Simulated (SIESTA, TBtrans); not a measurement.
# 5 atomic layers of AlAs(001), As-terminated, between Pd(100) leads (relaxed at zero bias, lead layers held): electron transport, part 3 of 3

Which level of theory is enough for the transmission of 5 atomic layers of AlAs(001), As-terminated, between Pd(100) leads (relaxed at zero bias, lead layers held)? The current runs along the third cell vector; the first and last atoms are layers of the leads.

SIESTA 5.4.2 and TBtrans 5.4.2; PBE, numerical atomic orbitals (DZP), PseudoDojo norm-conserving files converted to PSML; other levels are named step by step (the session's first sound run).

So far, conductance (G₀): step 5 (T(E) at 0 V, case PBE, DZP, periodic) 0.346. Also open channels of the lead: step 5 3.16.

In doubt: a PseudoDojo file used here is known to give poor structures and forces (steps 6, 7), which bears on pressures, cells, forces and phonons.

## Step 6: Self-consistent junction, 0 V, case basis SZP

This step: PBE, numerical atomic orbitals (SZP), PseudoDojo norm-conserving files converted to PSML; periodic run of the junction (SIESTA 5.4.2).

Changed here: basis SZP. A smaller basis is cheaper as a rule and a larger one more complete; the conductance shows what that is worth. The electrode was run again at this level first.

The input, DEV.fdf:

```
SystemLabel DEV
NumberOfAtoms 31
NumberOfSpecies 3
%block ChemicalSpeciesLabel
  1 46 Pd
  2 33 As
  3 13 Al
%endblock ChemicalSpeciesLabel
LatticeConstant 1.0 Ang
%block LatticeVectors
  3.940000 0.000000 0.000000
  0.000000 3.940000 0.000000
  0.000000 0.000000 33.086943
%endblock LatticeVectors
AtomicCoordinatesFormat Ang
%block AtomicCoordinatesAndAtomicSpecies
  0.000000 0.000000 0.985000 1
  1.970000 1.970000 0.985000 1
  1.970000 0.000000 2.955000 1
  0.000000 1.970000 2.955000 1
  0.000000 0.000000 4.925000 1
  1.970000 1.970000 4.925000 1
  1.970000 0.000000 6.895000 1
  0.000000 1.970000 6.895000 1
  0.000000 0.000000 8.902348 1
  1.970000 1.970000 8.851218 1
  1.970000 0.000000 10.829542 1
  -0.000000 1.970000 10.944973 1
  0.000000 0.000000 12.523961 2
  1.970000 0.000000 14.070495 3
  1.970000 1.970000 15.559562 2
  0.000000 1.970000 17.047700 3
  0.000000 -0.000000 18.592091 2
  1.970000 0.000000 20.172213 1
  0.000000 1.970000 20.288479 1
  0.000000 0.000000 22.215865 1
  1.970000 1.970000 22.264935 1
  1.970000 -0.000000 24.226843 1
  -0.000000 1.970000 24.214857 1
  0.000000 0.000000 26.191943 1
  1.970000 1.970000 26.191943 1
  1.970000 0.000000 28.161943 1
  0.000000 1.970000 28.161943 1
  0.000000 0.000000 30.131943 1
  1.970000 1.970000 30.131943 1
  1.970000 0.000000 32.101943 1
  0.000000 1.970000 32.101943 1
%endblock AtomicCoordinatesAndAtomicSpecies
XC.Functional GGA
XC.Authors PBE
PAO.BasisSize SZP
PAO.EnergyShift 0.01 Ry
PAO.SplitNorm 0.15
Mesh.Cutoff 300 Ry
ElectronicTemperature 300 K
Spin non-polarized
MaxSCFIterations 200
SCF.MustConverge true
SCF.DM.Tolerance 0.0001
SCF.H.Tolerance 0.001 eV
SCF.Mixer.Method Pulay
SCF.Mixer.Weight 0.05
SCF.Mixer.History 10
WriteMullikenPop 1
%block kgrid.MonkhorstPack
  8 0 0 0.0
  0 8 0 0.0
  0 0 2 0.0
%endblock kgrid.MonkhorstPack
%block TS.Elecs
  Left
  Right
%endblock TS.Elecs
%block TS.Elec.Left
  HS ELEC.TSHS
  DM-init bulk
  chemical-potential Left
  semi-inf-direction -A3
  electrode-position 1
  bulk true
  Eta 0.0001 eV
  Out-of-core true
  tbt.Out-of-core false
%endblock TS.Elec.Left
%block TS.Elec.Right
  HS ELEC.TSHS
  DM-init bulk
  chemical-potential Right
  semi-inf-direction +A3
  electrode-position end -1
  bulk true
  Eta 0.0001 eV
  Out-of-core true
  tbt.Out-of-core false
%endblock TS.Elec.Right
%block TS.ChemPots
  Left
  Right
%endblock TS.ChemPots
%block TS.ChemPot.Left
  mu V/2
  contour.eq
    begin
      C-Left
      T-Left
    end
%endblock TS.ChemPot.Left
%block TS.Contour.C-Left
  part circle
  from -110.0 eV + V/2 to -10 kT + V/2
  points 40
  method g-legendre
%endblock TS.Contour.C-Left
%block TS.Contour.T-Left
  part tail
  from prev to inf
  points 10
  method g-fermi
%endblock TS.Contour.T-Left
%block TS.ChemPot.Right
  mu -V/2
  contour.eq
    begin
      C-Right
      T-Right
    end
%endblock TS.ChemPot.Right
%block TS.Contour.C-Right
  part circle
  from -110.0 eV - V/2 to -10 kT - V/2
  points 40
  method g-legendre
%endblock TS.Contour.C-Right
%block TS.Contour.T-Right
  part tail
  from prev to inf
  points 10
  method g-fermi
%endblock TS.Contour.T-Right
TS.Elecs.Neglect.Principal true
TS.Contours.Eq.Pole 2.5 eV
%block TS.Contours.nEq
  neq
%endblock TS.Contours.nEq
%block TS.Contour.nEq.neq
  part line
  from -|V|/2 - 5 kT to |V|/2 + 5 kT
  delta 0.02 eV
  method mid-rule
%endblock TS.Contour.nEq.neq
Diag.ParallelOverK true
SaveElectrostaticPotential true
DM.UseSaveDM true
SolutionMethod diagon
TS.HS.Save true
```

Started as:

```console
$ OMP_NUM_THREADS=1 mpirun -n 4 siesta DEV.fdf > szp.scf0.out
```

Output:

```text
[...]
initatomlists: Number of atoms, orbitals, and projectors:     31   398   558
siesta: k-grid: Number of k-points = 77
Attempting to read DM from file... Failed...
InitMesh: MESH = 48 x 48 x 360 = 829440
[...]
iscf     Eharris(eV)        E_KS(eV)     FreeEng(eV)     dDmax    Ef(eV) dHmax(eV)
[...]
scf:   34  -104604.860090  -104604.860089  -104604.994169  0.000009 -5.489209  0.002206
   scf:   35  -104604.860090  -104604.860089  -104604.994169  0.000017 -5.489227  0.001715
   scf:   36  -104604.860090  -104604.860090  -104604.994169  0.000012 -5.489242  0.001148
   scf:   37  -104604.860090  -104604.860090  -104604.994169  0.000023 -5.489269  0.000687
[...]
SCF Convergence by DM+H criterion
max |DM_out - DM_in|         :     0.0000230716
max |H_out - H_in|      (eV) :     0.0006871245
SCF cycle converged after 37 iterations
siesta:         Total = -104604.860090
siesta:         Fermi =      -5.489269
Job completed
```

Run time: 4.6 min. Hardware: 4 MPI ranks of Arm Neoverse V1, shared host; peak memory 1.3 GiB.

Numbers from this step:

| Property | Result |
| --- | --- |
| free energy | -104604.9942 eV |
| Fermi energy | -5.489 eV |
| orbitals | 398 |
| lead step | 0.01767 eV |

Counted from each run's Fermi level, the end layer's on-site energies lie 0.018 eV from those of the bulk electrode, a small step on average. The largest force on an atom between the electrode layers is 0.54 eV/Å.

## Step 7: T(E) at 0 V, case basis SZP

This step: PBE, numerical atomic orbitals (SZP), PseudoDojo norm-conserving files converted to PSML; Hamiltonian of the periodic cell between leads' self-energies (TBtrans 5.4.2).

The input, TBT.fdf:

```
TS.Voltage 0 eV
TBT.HS DEV.TSHS
%block TBT.k
  14 0 0 0.0
  0 14 0 0.0
  0 0 1 0.0
%endblock TBT.k
%block TBT.Contour.line
  from -1.02 eV to 1.02 eV
  delta 0.04 eV
  method mid-rule
%endblock TBT.Contour.line
TBT.T.Bulk true
TBT.DOS.Gf true
TBT.T.Eig 0
TBT.Elecs.Eta 0.0001 eV
%include DEV.fdf
```

Started as:

```console
$ OMP_NUM_THREADS=1 mpirun -n 4 tbtrans TBT.fdf > szp.tbt0.out
```

Output:

```text
[set-up: chosen lines alone; mixer, timer, moment and ruler lines and repeats of a warning are left out throughout]
                           *  WELCOME TO TBtrans  *
reinit: Reading from file TBT.fdf
reinit: System Label: DEV
tbt: Number of transport k-points = 100
tbt: Electronic temperature (reference)             =  300.0000 K
tbt: No applied bias
tbt:           >> Electrodes <<
tbt: >> Left
tbt:   Chemical shift                               =    0.000000 eV
tbt:   Electronic temperature                       =  300.000000 K
[...]
tbt:   Electronic temperature                       =  300.000000 K
tbt:   Electrode self-energy imaginary Eta          =  0.1000E-03 eV
ts:              >> TBtrans contour <<
 Left principal cell is perfect!
 Right principal cell is perfect!
Region (15): [A]-device
  [ 9 -- 23 ]
  [ 1 -- 8 ]
  [ 9 -- 14 ]
  [ 24 -- 31 ]
  [ 17 -- 23 ]
Region (3): [TRI] device region
tbt: [memory] sum of electrode and sparse: 8.517 MB
tbt: Estimated file size of DEV.TBT.nc: 7.810 MB
[...]
Currents (ensure entire Fermi function window):
Left -> Right, V [V] / I [A]:  0.00000     V /  0.00000     A
Left -> Right, V [V] / P [W]:  0.00000     V /  0.00000     W
```

Wall time 2.7 min (4 MPI ranks); peak memory 0.21 GiB.

Numbers from this step:

| Item | Value |
| --- | --- |
| transmission at the Fermi level | 0.3193 |
| open channels of the lead | 3.078 |
| conductance | 0.3271 G₀ |
| conductance per area | 1.63e14 S/m² |

One spin. Table of transmission by energy, zero at the Fermi level:

energy (eV), transmission and a bar from the least value:
```
   -1.000      0.249 #########
   -0.920      0.270 ###########
   -0.880      0.271 ###########
   -0.800      0.314 ################
   -0.720      0.310 ###############
   -0.640      0.322 ################
   -0.600      0.370 #####################
   -0.520      0.414 ##########################
   -0.440      0.407 #########################
   -0.360      0.433 ############################
   -0.320      0.440 #############################
   -0.280      0.454 ##############################
   -0.240      0.413 ##########################
   -0.160      0.397 ########################
   -0.120      0.389 #######################
   -0.040      0.357 ####################
    0.000      0.319 ################
    0.040      0.319 ################
    0.120      0.263 ##########
    0.160      0.291 #############
    0.240      0.230 #######
    0.320      0.226 ######
    0.360      0.216 #####
    0.440      0.182 ##
    0.520      0.224 ######
    0.560      0.226 ######
    0.600      0.205 ####
    0.640      0.177 #
    0.720      0.163 
    0.800      0.179 ##
    0.880      0.222 ######
    0.920      0.236 ########
    1.000      0.258 ##########
```

The conductance is 0.327 G0, 5.4 % under that of the case PBE, DZP, periodic. Per area that is a resistance of 0.00612 Ω µm², or 5.47 fΩ m² once the contact resistance of the lead's 3.059 channels (thermal mean) is taken off.

## Step 8: The ladder of levels

This step: transmission of one junction over levels of basis, functional and code, with cost (SIESTA post-processed).

The levels are set side by side. They share one geometry, unless a row names other leads, so they differ by the settings that each row names.

Times from shared hosts. Ladder, by row:

| level | program | T at E_F, sum over listed spins | conductance (G0) | r.m.s. of T(E) from the first row | core-minutes, all zero-bias steps |
| --- | --- | --- | --- | --- | --- |
| PBE, DZP, periodic | TBtrans | 0.3419 | 0.3458 | 0 | 72.15 |
| basis SZP | TBtrans | 0.3193 | 0.3271 | 0.02498 | 30.19 |

1e-10 stands for smaller values and for energies where a level's lead has no channel. Table of transmission by energy, zero at the Fermi level:

| energy (eV) | PBE, DZP, periodic | basis SZP |
| --- | --- | --- |
| -1.000 | 0.232 | 0.249 |
| -0.920 | 0.234 | 0.270 |
| -0.880 | 0.258 | 0.271 |
| -0.840 | 0.286 | 0.292 |
| -0.800 | 0.262 | 0.314 |
| -0.720 | 0.294 | 0.310 |
| -0.640 | 0.314 | 0.322 |
| -0.600 | 0.350 | 0.370 |
| -0.520 | 0.361 | 0.414 |
| -0.440 | 0.374 | 0.407 |
| -0.360 | 0.424 | 0.433 |
| -0.320 | 0.438 | 0.440 |
| -0.280 | 0.458 | 0.454 |
| -0.240 | 0.427 | 0.413 |
| -0.160 | 0.410 | 0.397 |
| -0.120 | 0.404 | 0.389 |
| -0.040 | 0.362 | 0.357 |
| 0.000 | 0.342 | 0.319 |
| 0.040 | 0.330 | 0.319 |
| 0.120 | 0.281 | 0.263 |
| 0.160 | 0.298 | 0.291 |
| 0.240 | 0.259 | 0.230 |
| 0.320 | 0.236 | 0.226 |
| 0.360 | 0.223 | 0.216 |
| 0.440 | 0.205 | 0.182 |
| 0.520 | 0.227 | 0.224 |
| 0.560 | 0.232 | 0.226 |
| 0.600 | 0.214 | 0.205 |
| 0.640 | 0.197 | 0.177 |
| 0.720 | 0.188 | 0.163 |
| 0.800 | 0.203 | 0.179 |
| 0.880 | 0.258 | 0.222 |
| 0.920 | 0.272 | 0.236 |
| 1.000 | 0.288 | 0.258 |

## Step 9: Summary of results

* conductance, PBE, DZP, periodic: 0.346 G₀
* conductance, basis SZP: 0.327 G₀
* largest force component left on a free atom in the relaxation shown, at its settings: 0.0583 eV/Å

In words: The conductance is 0.346 G0 by PBE, DZP, periodic and spans 0.327 (basis SZP) to 0.346 G0 (PBE, DZP, periodic) over the 2 levels of the ladder counted here; side tests aren't counted. So the choice hardly matters here. In the case PBE, DZP, periodic the junction passes 11 % of what the lead's channels allow. Among rungs that give a conductance the cost spans 30 to 72 core-minutes on shared hosts, where costs within about 30 % count as alike and the number of cycles enters too; among the ladder's rungs the cheapest within 10 % of the conductance by PBE, DZP, periodic is basis SZP, a match at the Fermi level that need not hold over the whole curve. In the case basis SZP T(E) doesn't run one way near the Fermi level; it lies from 0.28 to 0.36 within 0.08 eV. The transverse mesh and the energy step were not refined, so the conductance is not shown to be converged. The barrier is strained to the lead's lattice, with one termination and registry; semilocal functionals give it too small a gap. Of the session's 8 records, 1 is not shown: repeated electrode runs and relaxations, cycles of the same form as earlier ones, some side tests of settings, or summaries that rest on unsound runs.

[Logs are printed without paths, hosts, clocks, repeated set-up lines and the standing remarks that a program may print on its own settings, such as how far it seeks lower states.]

[Hosts, paths, dates, database ids (printed as entryN), source tags and the programs' standing remarks are cut or masked in the printed files.]

[The hand estimate by Mott's formula is printed only where it lies within 25 % of the full integral.]
